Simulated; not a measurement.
# Dielectric response of MgSe (001) films

How well do thin rocksalt MgSe (001) films screen a perpendicular field?

Calculated with an electronic-structure code; plane-wave DFT, PBEsol, built-in PAW.

## 1. The structure

The cell holds 6 atoms: 3 Mg and 3 Se. Its edges and angles: a = 3.861 Å, b = 3.861 Å, c = 23.460 Å, α = 90.0°, β = 90.0°, γ = 90.0°. It derives from MgSe (rocksalt MgSe). Vacuum lies along c.

## 2. Relaxing the slab, 6 atoms, units 3

The structure is relaxed first, because levels and dipoles at a surface follow the positions of the outer atoms.

Input file input.yaml:

```yaml
crystal:
  lattice:
    - [3.86080303, 0.0, 0.0]
    - [0.0, 3.86080303, 0.0]
    - [0.0, 0.0, 23.46]
  atoms:
    - { symbol: Mg, position: [0.5, 0.5, 0.3836317136] }
    - { symbol: Se, position: [0.0, 0.0, 0.3836317136] }
    - { symbol: Mg, position: [0.0, 0.0, 0.5] }
    - { symbol: Se, position: [0.5, 0.5, 0.5] }
    - { symbol: Mg, position: [0.5, 0.5, 0.6163682864] }
    - { symbol: Se, position: [0.0, 0.0, 0.6163682864] }
kpoints:
  mp_grid: { grid: [8, 8, 1] }
hamiltonian:
  xc: pbesol
scf:
  occupations: { method: fixed }
  convergence: { dr2_threshold: 1.0e-09 }
efield:
  axis: 3
  dipole_correction: true
  ramp_position: 0.97
  ramp_width: 0.06
relax:
  f_tol: 0.003
  max_steps: 100
output:
  eigenvalues: true
  write_potential: true
  write_density: true
  volumetric_format: npy
```

Run with:

```bash
$ dft run input.yaml --threads 4 --pin off --max-ram 12288MiB --backend cpu --events-out ev --progress --plain --runs-dir out
```

Numbers of over 12 decimals in the logs are rounded to 6 here.

Output:

```text
Engine: dft, aarch64-unknown-linux-gnu
Pseudopotentials: kind: paw
Pseudopotential: Mg, paw, valence charge 10, recommended cutoff 420 eV (normal), Mg.paw
Pseudopotential: Se, paw, valence charge 16, recommended cutoff 420 eV (normal), Se.paw
Functional definition: PBEsol
  exchange = pbesol_x
  correlation = pbesol_c
Crystal: 6 atoms, lattice volume = 349.690 Å³
Basis set: ecut = 420 eV, 6895 PW (Γ), exchange–correlation on 54×54×320 points (8 copies of the dense FFT grid, shifted against one another)
Bands: 47, of which v1, the nominal top of the filled ones, is band 39 counted from 1 (38 counted from 0)
Symmetry: 8 space group operations
k-points: 15 of 64
Non-local potential: Mg, projectors of the file, l = 0: 3, l = 1: 2, l = 2: 1
Non-local potential: Se, projectors of the file, l = 0: 2, l = 1: 2, l = 2: 3, l = 3: 1
PAW form: soft (Blöchl's): semilocal exchange-correlation on the pseudo side does not see the compensation charge
PAW frozen core: Mg, regenerated for the run's functional, and the local potential with it (the file was generated under x = pbe(κ = 0.804, μ = 0.219515), c = pbe(β = 0.066725))
PAW frozen core: Se, regenerated for the run's functional, and the local potential with it (the file was generated under x = pbe(κ = 0.804, μ = 0.219515), c = pbe(β = 0.066725))
PAW one-centre angular grid: Mg, 110 points (default); XC on 64 Gauss nodes
PAW one-centre angular grid: Se, 590 points (default); XC on 64 Gauss nodes
Initial density: superposition of atomic densities (neutral atoms: chi_scale 0, normalization atom), corrected by the library's trained network
Initial wavefunctions: pseudopotential atomic-orbital guess
Functional: x = pbesol(κ = 0.804, μ = 0.123457), c = pbesol(β = 0.046)
SCF iter   1: F=—  HF=-22015.451241 eV  |F-HF|=—  |Δ(HF+E_count)|=         —  Δρ=1.53e-3  dr2=1.88e-2  ethr=1.77e-3  p=0.000 e·Å  D=6.08e-14 V/Å  ΔV_dip=-0.00 eV  dr2_dipole=3.95e-9  V_vac-E_F(+/−)=4.92/4.92 eV  ⟨swp⟩=5.5  Hψ=2309  notcnv=0  defer=87
efield: sawtooth ramp at fractional position 0.9700 (set: `efield.ramp_position`, or a place that a band, a saddle search or an elastic batch's reference lends), width 0.0600; the density the first Hamiltonian is built on has a dipole p = 0.000 e·Å; the dipole correction subtracts the counter field D = 6.08e-14 V/Å, which shifts the + side's vacuum level by -0.00 eV against the − side's; the planar-averaged density in the ramp window peaks in size at 1.2e-5 e/Å³
preconditioner: auto → Resta (q_TF=auto, 2.125 Å⁻¹)  ε∞=2.1  [insulator: Δε(μ)=1.628 eV  Ē_g=9.385 eV  n_scr=58 (ndim 8)  ℏωp=9.7 eV  f_vac=0.609  ε∞_Penn≈2.1  vacuum switching on, ρ_ref=6.4e-3 e/Å³]
SCF iter   2: F=—  HF=-22015.446717 eV  |F-HF|=—  |Δ(HF+E_count)|=   4.52e-3  Δρ=7.14e-4  dr2=1.68e-3  ethr=2.40e-5  p=-0.000 e·Å  D=-1.67e-5 V/Å  ΔV_dip=0.00 eV  dr2_dipole=1.40e-8  V_vac-E_F(+/−)=4.85/4.85 eV  ⟨swp⟩=4.0  Hψ=1550  notcnv=0  defer=90
density mixer auto → msr1: gapped (density of states about μ 0.09 of a free-electron gas's, 58 screened modes)
SCF iter   3: F=—  HF=-22015.446996 eV  |F-HF|=—  |Δ(HF+E_count)|=   2.79e-4  Δρ=3.07e-4  dr2=3.27e-4  ethr=2.15e-6  p=0.000 e·Å  D=1.94e-5 V/Å  ΔV_dip=-0.00 eV  dr2_dipole=1.80e-8  V_vac-E_F(+/−)=4.87/4.87 eV  ⟨swp⟩=2.2  Hψ=856  notcnv=0  defer=90
SCF iter   4: F=—  HF=-22015.447161 eV  |F-HF|=—  |Δ(HF+E_count)|=   1.65e-4  Δρ=7.72e-5  dr2=2.74e-5  ethr=4.20e-7  p=-0.000 e·Å  D=-3.39e-5 V/Å  ΔV_dip=0.00 eV  dr2_dipole=5.00e-8  V_vac-E_F(+/−)=4.87/4.87 eV  ⟨swp⟩=2.1  Hψ=824  notcnv=0  defer=90
SCF iter   5: F=—  HF=-22015.447168 eV  |F-HF|=—  |Δ(HF+E_count)|=   6.71e-6  Δρ=2.09e-5  dr2=1.72e-6  ethr=3.52e-8  p=0.000 e·Å  D=3.98e-5 V/Å  ΔV_dip=-0.00 eV  dr2_dipole=6.96e-8  V_vac-E_F(+/−)=4.87/4.87 eV  ⟨swp⟩=2.0  Hψ=1054  notcnv=0  defer=84
SCF iter   6: F=—  HF=-22015.447056 eV  |F-HF|=—  |Δ(HF+E_count)|=   1.12e-4  Δρ=5.11e-6  dr2=3.19e-7  ethr=2.20e-9  p=-0.000 e·Å  D=-4.57e-5 V/Å  ΔV_dip=0.00 eV  dr2_dipole=9.17e-8  V_vac-E_F(+/−)=4.87/4.87 eV  ⟨swp⟩=2.1  Hψ=1139  notcnv=0  defer=80
SCF iter   7: F=—  HF=-22015.447056 eV  |F-HF|=—  |Δ(HF+E_count)|=   1.43e-7  Δρ=2.85e-6  dr2=1.62e-7  ethr=4.08e-10  p=0.000 e·Å  D=3.62e-5 V/Å  ΔV_dip=-0.00 eV  dr2_dipole=5.81e-8  V_vac-E_F(+/−)=4.87/4.88 eV  ⟨swp⟩=2.1  Hψ=801  notcnv=0  defer=80
SCF iter   8: F=—  HF=-22015.447056 eV  |F-HF|=—  |Δ(HF+E_count)|=   4.02e-8  Δρ=1.37e-6  dr2=2.07e-8  ethr=2.07e-10  p=0.000 e·Å  D=1.10e-5 V/Å  ΔV_dip=-0.00 eV  dr2_dipole=5.25e-9  V_vac-E_F(+/−)=4.87/4.88 eV  ⟨swp⟩=2.0  Hψ=759  notcnv=0  defer=80
SCF iter   9: F=—  HF=-22015.447056 eV  |F-HF|=—  |Δ(HF+E_count)|=   1.96e-8  Δρ=3.98e-7  dr2=2.13e-9  ethr=2.65e-11  p=0.000 e·Å  D=3.02e-6 V/Å  ΔV_dip=-0.00 eV  dr2_dipole=4.19e-10  V_vac-E_F(+/−)=4.87/4.88 eV  ⟨swp⟩=2.0  Hψ=829  notcnv=0  defer=80
iter 10 did not close the SCF: its close was put off until two iterations running show no level that it waits for move by more than its bar (scf_convergence_deferred on its scf_iter line)
SCF iter  10: F=-22015.447056 eV  HF=-22015.447056 eV  |F-HF|=1.86e-10  |Δ(HF+E_count)|=   3.05e-9  Δρ=1.32e-7  dr2=9.06e-11  ethr=1.28e-12  p=0.000 e·Å  D=3.31e-7 V/Å  ΔV_dip=-0.00 eV  dr2_dipole=5.52e-12  V_vac-E_F(+/−)=4.88/4.88 eV  ⟨swp⟩=21.9  Hψ=5212  notcnv=0
iter 11 did not close the SCF: its close was put off until two iterations running show no level that it waits for move by more than its bar (scf_convergence_deferred on its scf_iter line)
SCF iter  11: F=-22015.447056 eV  HF=-22015.447056 eV  |F-HF|=2.55e-11  |Δ(HF+E_count)|=  2.07e-10  Δρ=4.35e-8  dr2=6.62e-12  ethr=1.00e-12  p=0.000 e·Å  D=2.10e-8 V/Å  ΔV_dip=-0.00 eV  dr2_dipole=4.42e-14  V_vac-E_F(+/−)=4.88/4.88 eV  ⟨swp⟩=6.3  Hψ=3441  notcnv=0
iter 12 did not close the SCF: its close was put off until two iterations running show no level that it waits for move by more than its bar (scf_convergence_deferred on its scf_iter line)
SCF iter  12: F=-22015.447056 eV  HF=-22015.447056 eV  |F-HF|=3.64e-11  |Δ(HF+E_count)|=  6.18e-11  Δρ=7.61e-9  dr2=9.13e-13  ethr=1.00e-12  p=-0.000 e·Å  D=-5.08e-9 V/Å  ΔV_dip=0.00 eV  dr2_dipole=3.04e-16  V_vac-E_F(+/−)=4.88/4.88 eV  ⟨swp⟩=4.1  Hψ=2764  notcnv=0
SCF iter  13: F=-22015.447056 eV  HF=-22015.447056 eV  |F-HF|=3.27e-11  |Δ(HF+E_count)|=  4.00e-11  Δρ=4.45e-9  dr2=7.36e-14  ethr=1.00e-12  p=-0.000 e·Å  D=-4.02e-10 V/Å  ΔV_dip=0.00 eV  dr2_dipole=2.94e-17  V_vac-E_F(+/−)=4.88/4.88 eV  ⟨swp⟩=4.1  Hψ=2656  notcnv=0
[...]
SCF iter   4: F=—  HF=-22015.551867 eV  |F-HF|=—  |Δ(HF+E_count)|=   1.55e-4  Δρ=9.34e-5  dr2=3.46e-5  ethr=5.04e-7  p=-0.000 e·Å  D=-4.98e-8 V/Å  ΔV_dip=0.00 eV  dr2_dipole=9.12e-13  V_vac-E_F(+/−)=5.38/5.38 eV  ⟨swp⟩=2.0  Hψ=869  notcnv=0  defer=90  κ⁻¹=3.1e-4(r=3)
SCF iter   5: F=—  HF=-22015.551906 eV  |F-HF|=—  |Δ(HF+E_count)|=   3.93e-5  Δρ=3.36e-5  dr2=4.12e-6  ethr=4.43e-8  p=0.000 e·Å  D=3.40e-7 V/Å  ΔV_dip=-0.00 eV  dr2_dipole=1.67e-12  V_vac-E_F(+/−)=5.37/5.37 eV  ⟨swp⟩=2.0  Hψ=860  notcnv=0  defer=82  κ⁻¹=8.4e-5(r=4)
SCF iter   6: F=—  HF=-22015.551794 eV  |F-HF|=—  |Δ(HF+E_count)|=   1.12e-4  Δρ=7.98e-6  dr2=1.67e-7  ethr=5.28e-9  p=-0.000 e·Å  D=-8.10e-8 V/Å  ΔV_dip=0.00 eV  dr2_dipole=2.47e-12  V_vac-E_F(+/−)=5.37/5.37 eV  ⟨swp⟩=2.0  Hψ=873  notcnv=0  defer=77  κ⁻¹=1.5e-6(r=5)
SCF iter   7: F=—  HF=-22015.551795 eV  |F-HF|=—  |Δ(HF+E_count)|=   2.26e-7  Δρ=2.10e-6  dr2=1.38e-8  ethr=2.14e-10  p=0.000 e·Å  D=7.00e-7 V/Å  ΔV_dip=-0.00 eV  dr2_dipole=1.23e-11  V_vac-E_F(+/−)=5.37/5.37 eV  ⟨swp⟩=2.0  Hψ=1092  notcnv=0  defer=77  κ⁻¹=9.9e-8(r=6)
SCF iter   8: F=—  HF=-22015.551795 eV  |F-HF|=—  |Δ(HF+E_count)|=   8.52e-9  Δρ=5.30e-7  dr2=1.22e-9  ethr=1.77e-11  p=-0.000 e·Å  D=-5.36e-7 V/Å  ΔV_dip=0.00 eV  dr2_dipole=2.18e-11  V_vac-E_F(+/−)=5.37/5.37 eV  ⟨swp⟩=2.0  Hψ=1209  notcnv=0  defer=77  κ⁻¹=1.5e-8(r=7)
SCF iter   9: F=-22015.551795 eV  HF=-22015.551795 eV  |F-HF|=1.14e-9  |Δ(HF+E_count)|=   1.04e-9  Δρ=2.06e-7  dr2=1.60e-10  ethr=1.28e-12  p=0.000 e·Å  D=7.65e-7 V/Å  ΔV_dip=-0.00 eV  dr2_dipole=1.49e-11  V_vac-E_F(+/−)=5.37/5.37 eV  ⟨swp⟩=17.5  Hψ=4350  notcnv=0
SCF 3 converged in 9 iterations: F = -22015.551795 eV  dr2 = 1.60e-10
relax step   3: F+E_penalty+E_count = -22015.55179471 eV  Δ(F+E_penalty+E_count) = -3.444e-2 eV  max|allowed force component| = 3.205e-2 eV/Å  Δτ_max = 0.0624 Å  (9 SCF iters, accepted)
[...]
relax step   4: F+E_penalty+E_count = -22015.55229113 eV  Δ(F+E_penalty+E_count) = -4.964e-4 eV  max|allowed force component| = 5.414e-3 eV/Å  Δτ_max = 0.0137 Å  (10 SCF iters, accepted)
SCF iter   1: F=—  HF=-22015.552415 eV  |F-HF|=—  |Δ(HF+E_count)|=         —  Δρ=3.09e-5  dr2=2.10e-5  ethr=1.56e-7  p=-0.000 e·Å  D=-4.68e-7 V/Å  ΔV_dip=0.00 eV  dr2_dipole=9.57e-12  V_vac-E_F(+/−)=5.39/5.39 eV  ⟨swp⟩=2.0  Hψ=1121  notcnv=0  defer=90
efield: sawtooth ramp at fractional position 0.9700 (set: `efield.ramp_position`, or a place that a band, a saddle search or an elastic batch's reference lends), width 0.0600; the density the first Hamiltonian is built on has a dipole p = -0.000 e·Å; the dipole correction subtracts the counter field D = -4.68e-7 V/Å, which shifts the + side's vacuum level by +0.00 eV against the − side's; the planar-averaged density in the ramp window peaks in size at 1.6e-6 e/Å³
preconditioner: auto → Resta (q_TF=auto, 2.125 Å⁻¹)  ε∞=2.0  [insulator: Δε(μ)=1.849 eV  Ē_g=9.497 eV  n_scr=58 (ndim 8)  ℏωp=9.7 eV  f_vac=0.611  ε∞_Penn≈2.0  vacuum switching on, ρ_ref=6.5e-3 e/Å³]
SCF iter   2: F=—  HF=-22015.552414 eV  |F-HF|=—  |Δ(HF+E_count)|=   1.10e-6  Δρ=1.23e-5  dr2=9.08e-7  ethr=2.70e-8  p=0.000 e·Å  D=3.16e-7 V/Å  ΔV_dip=-0.00 eV  dr2_dipole=2.29e-12  V_vac-E_F(+/−)=5.38/5.38 eV  ⟨swp⟩=2.0  Hψ=904  notcnv=0  defer=41  κ⁻¹=1.0e0(r=1)
density mixer auto → broyden: gapped, where msr1 would fit the directions that read negative (density of states about μ 0.07 of a free-electron gas's, 58 screened modes)
SCF iter   3: F=—  HF=-22015.552300 eV  |F-HF|=—  |Δ(HF+E_count)|=   1.14e-4  Δρ=5.59e-6  dr2=9.63e-8  ethr=1.16e-9  p=-0.000 e·Å  D=-1.58e-8 V/Å  ΔV_dip=0.00 eV  dr2_dipole=2.26e-13  V_vac-E_F(+/−)=5.39/5.39 eV  ⟨swp⟩=2.0  Hψ=824  notcnv=0  defer=36  κ⁻¹=7.0e-3(r=2)
SCF iter   4: F=—  HF=-22015.552300 eV  |F-HF|=—  |Δ(HF+E_count)|=   9.03e-9  Δρ=1.40e-6  dr2=6.25e-9  ethr=1.23e-10  p=0.000 e·Å  D=1.48e-7 V/Å  ΔV_dip=-0.00 eV  dr2_dipole=3.54e-13  V_vac-E_F(+/−)=5.39/5.39 eV  ⟨swp⟩=2.4  Hψ=951  notcnv=0  defer=36  κ⁻¹=3.5e-4(r=3)
SCF iter   5: F=-22015.552300 eV  HF=-22015.552300 eV  |F-HF|=7.49e-10  |Δ(HF+E_count)|=   1.97e-9  Δρ=5.52e-7  dr2=7.76e-10  ethr=1.28e-12  p=-0.000 e·Å  D=-5.57e-8 V/Å  ΔV_dip=0.00 eV  dr2_dipole=7.59e-13  V_vac-E_F(+/−)=5.39/5.39 eV  ⟨swp⟩=12.5  Hψ=4239  notcnv=0
SCF 5 converged in 5 iterations: F = -22015.552300 eV  dr2 = 7.76e-10
relax step   5: F+E_penalty+E_count = -22015.55229953 eV  Δ(F+E_penalty+E_count) = -8.398e-6 eV  max|allowed force component| = 3.602e-4 eV/Å  Δτ_max = 0.0017 Å  (5 SCF iters, accepted)
WARN: The output density's exchange-correlation potential varies sharply where the density is thin. Do not read a vacuum level from v_tot or v_xc, or from such a field of the output density. On a cell that repeats whose density bears no net charge and no dipole along the vacuum's axis use v_es (v_loc + v_h of the components); under efield.dipole_correction with no amplitude use v_es + v_field, which holds any externa [...]
SCF converged after 5 iterations
Stability not checked: this state was not tested for a lower state beside it, because the mixer in use, unlike msr1, does not test its closes by its own steps (another_mixer; see scf.mixing.algorithm and scf.lower_state_search)
Free energy (F): -22015.552300 eV
Harris-Foulkes:  -22015.552300 eV  (|F-HF|=7.49e-10)
Internal energy: -22015.552300 eV  (E = F + TS)
E sigma→0 (E₀):  -22015.552300 eV
Fermi energy:    -0.897120 eV
Dipole field:    D = 0.000001 V/Å  (p = 0.000002 e·Å, saw-weighted, corrected)
Work function:   Φ+ = 5.3852 eV   Φ− = 5.3853 eV
Levels:          The Fermi level and band energies are counted from a zero that moves with the ramp; work functions are not
--- Per-component energies (eV) ---
  E_band       = -2753.551312
  E_kinetic    = 587.000019
  E_local      = -75798.290322  (includes V_loc(G=0)·N_el)
  E_nonlocal   = -1492.691414
  E_hartree    = 36893.041623
  E_xc         = -398.287327
  E_vxc        = -408.857825  (∫ρ·V_xc dr)
  E_paw        = -6447.001637  (= ΣΔE_a)
  E_vpaw       = 573.207055  (= ΣTr[D̂ρ^β])
  E_aug_tail   = -0.001805  (compensation charges beyond the density's cutoff)
  E_efield     = 0.000000  (sawtooth field / dipole correction)
  E_vefield    = 0.000000  (∫n·V_field dr)
  E_ewald      = 24637.476626
  E_core_change = 3.201938  (= ΣΔE_core)
  E_smearing   = -0.000000  (= −TS)
  E_closure    = 0.000000  (closes the sum)
  Σ components = -22015.552300   (vs F -22015.552300, Δ=0.00e0)
--- Forces (eV/Å), atoms counted from 1 ---
  atom   1  Mg     0.00000000     0.00000000     0.00035863
  atom   2  Se    -0.00000000     0.00000000    -0.00020821
  atom   3  Mg    -0.00000000     0.00000000     0.00000086
  atom   4  Se    -0.00000000     0.00000000     0.00000096
  atom   5  Mg    -0.00000000     0.00000000    -0.00036027
  atom   6  Se     0.00000000     0.00000000     0.00020754
  max |Σ_I F_I| component: 4.96e-7 eV/Å
--- Band table (eV; the first three rows and the last of 15) ---
  k-point 0: bands = [... 35 lower, -1.4400, -1.4400, -0.9390, -0.9390, 1.3000, 2.0794, 2.3842, 3.4906, ... 4 higher]
  k-point 1: bands = [... 35 lower, -1.5843, -1.3809, -1.1382, -0.9209, 1.9557, 2.5017, 2.5883, 4.1018, ... 4 higher]
  k-point 2: bands = [... 35 lower, -1.6820, -1.2303, -1.2284, -0.8971, 2.7558, 2.7598, 3.2649, 4.2901, ... 4 higher]
  k-point 14: bands = [... 35 lower, -2.9197, -2.9197, -2.1325, -1.5528, 0.9514, 1.9022, 2.5208, 3.8805, ... 4 higher]
--- Relaxed structure (5 steps of the walk, 5 accepted, 0 SCFs on fresh bases) ---
  F+E_penalty+E_count = -22015.55229953 eV   max|allowed force component| = 3.602e-4 eV/Å
  atoms:
    - { symbol: Mg, position: [0.5, 0.5, 0.388938] }
    - { symbol: Se, position: [0, 0.0, 0.380819] }
    - { symbol: Mg, position: [0, 0.0, 0.500000] }
    - { symbol: Se, position: [0.5, 0.5, 0.500000] }
    - { symbol: Mg, position: [0.5, 0.5, 0.611062] }
    - { symbol: Se, position: [0, 0.0, 0.619181] }
```

Elapsed: 69 s, on 4 threads of Arm Neoverse N1, shared host; peak memory 0.77 GiB; 4.1 min of CPU time.

Step by step:

```tsv
step	energy less that of the first step (eV)	largest force component (eV/Å)
1	0.0000	0.5770
2	-0.0703	0.3801
3	-0.1047	0.0320
4	-0.1052	0.0054
5	-0.1052	0.0004
```

The run keeps the 8 symmetry operations that it works with, so distortions that break them were not tested.

The atoms that moved most (Å):

```tsv
atom	dx	dy	dz	length
Mg1	0.000	0.000	0.124	0.124
Mg5	0.000	0.000	-0.124	0.124
Se2	0.000	0.000	-0.066	0.066
Se6	0.000	0.000	0.066	0.066
```

The relaxed structure:

```cif
data_structure
_symmetry_space_group_name_H-M 'P 1'
_symmetry_Int_Tables_number 1
_cell_length_a 3.8608
_cell_length_b 3.8608
_cell_length_c 23.4600
_cell_angle_alpha 90.000
_cell_angle_beta 90.000
_cell_angle_gamma 90.000
_cell_volume 349.69
loop_
_atom_site_label
_atom_site_type_symbol
_atom_site_fract_x
_atom_site_fract_y
_atom_site_fract_z
_atom_site_occupancy
Mg1 Mg 0.50000 0.50000 0.38894 1
Se2 Se 0.00000 0.00000 0.38082 1
Mg3 Mg 0.00000 0.00000 0.50000 1
Se4 Se 0.50000 0.50000 0.50000 1
Mg5 Mg 0.50000 0.50000 0.61106 1
Se6 Se 0.00000 0.00000 0.61918 1
```

This step gave:

- gap on the k-mesh: 1.848 eV
- dipole along the normal: 1.60e-6 e·Å
- ionisation energy, upper face: 5.385 eV
- electron affinity, upper face: 3.537 eV

Running mean over 2.73 Å of the planar mean; the ramp of the sawtooth is left out. Electron's electrostatic potential energy less the highest filled level against z:

z (Å), electron's electrostatic potential energy less the highest filled level (eV) and a bar from the least value:
```
      3.0       5.39 ##############################
      3.5       5.39 ##############################
      4.0       5.38 ##############################
      4.5       5.38 ##############################
      5.0       5.38 ##############################
      5.5       5.37 ##############################
      6.0       5.31 ##############################
      6.5       5.07 #############################
      7.0       4.19 ##########################
      7.5       2.27 ###################
      8.0      -0.32 #########
      8.5      -1.99 ###
      9.0      -2.46 #
      9.5      -2.54 #
     10.0      -2.67 #
     10.5      -2.82 
     11.0      -2.67 #
     11.5      -2.64 #
     12.0      -2.64 #
     12.5      -2.68 #
     13.0      -2.82 
     13.5      -2.65 #
     14.0      -2.54 #
     14.5      -2.44 #
     15.0      -1.90 ###
     15.5      -0.13 ##########
     16.0       2.46 ###################
     16.5       4.29 ##########################
     17.0       5.11 #############################
     17.5       5.31 ##############################
     18.0       5.37 ##############################
     18.5       5.38 ##############################
     19.0       5.38 ##############################
     19.5       5.38 ##############################
     20.0       5.39 ##############################
     20.5       5.39 ##############################
```

The relaxation took 5 steps and lowered the energy by 0.11 eV; the largest force on the free atoms ends at 3.6e-4 eV/Å.

The gap is 1.85 eV, with the valence edge 5.39 eV and the conduction edge 3.54 eV under the upper vacuum level.

(Part 1 of 4 ends here.)

[Logs are printed without paths, hosts, clocks, repeated set-up lines and the standing remarks that a program may print on its own settings, such as how far it seeks lower states.]

[Hosts, paths, dates, database ids (printed as entryN), source tags and the programs' standing remarks are cut or masked in the printed files.]

[Maps of the electrostatic potential energy from the program leave out the sawtooth potential of an applied field or a dipole correction, so their vacuum need not be flat; planar profiles and work functions include it.]
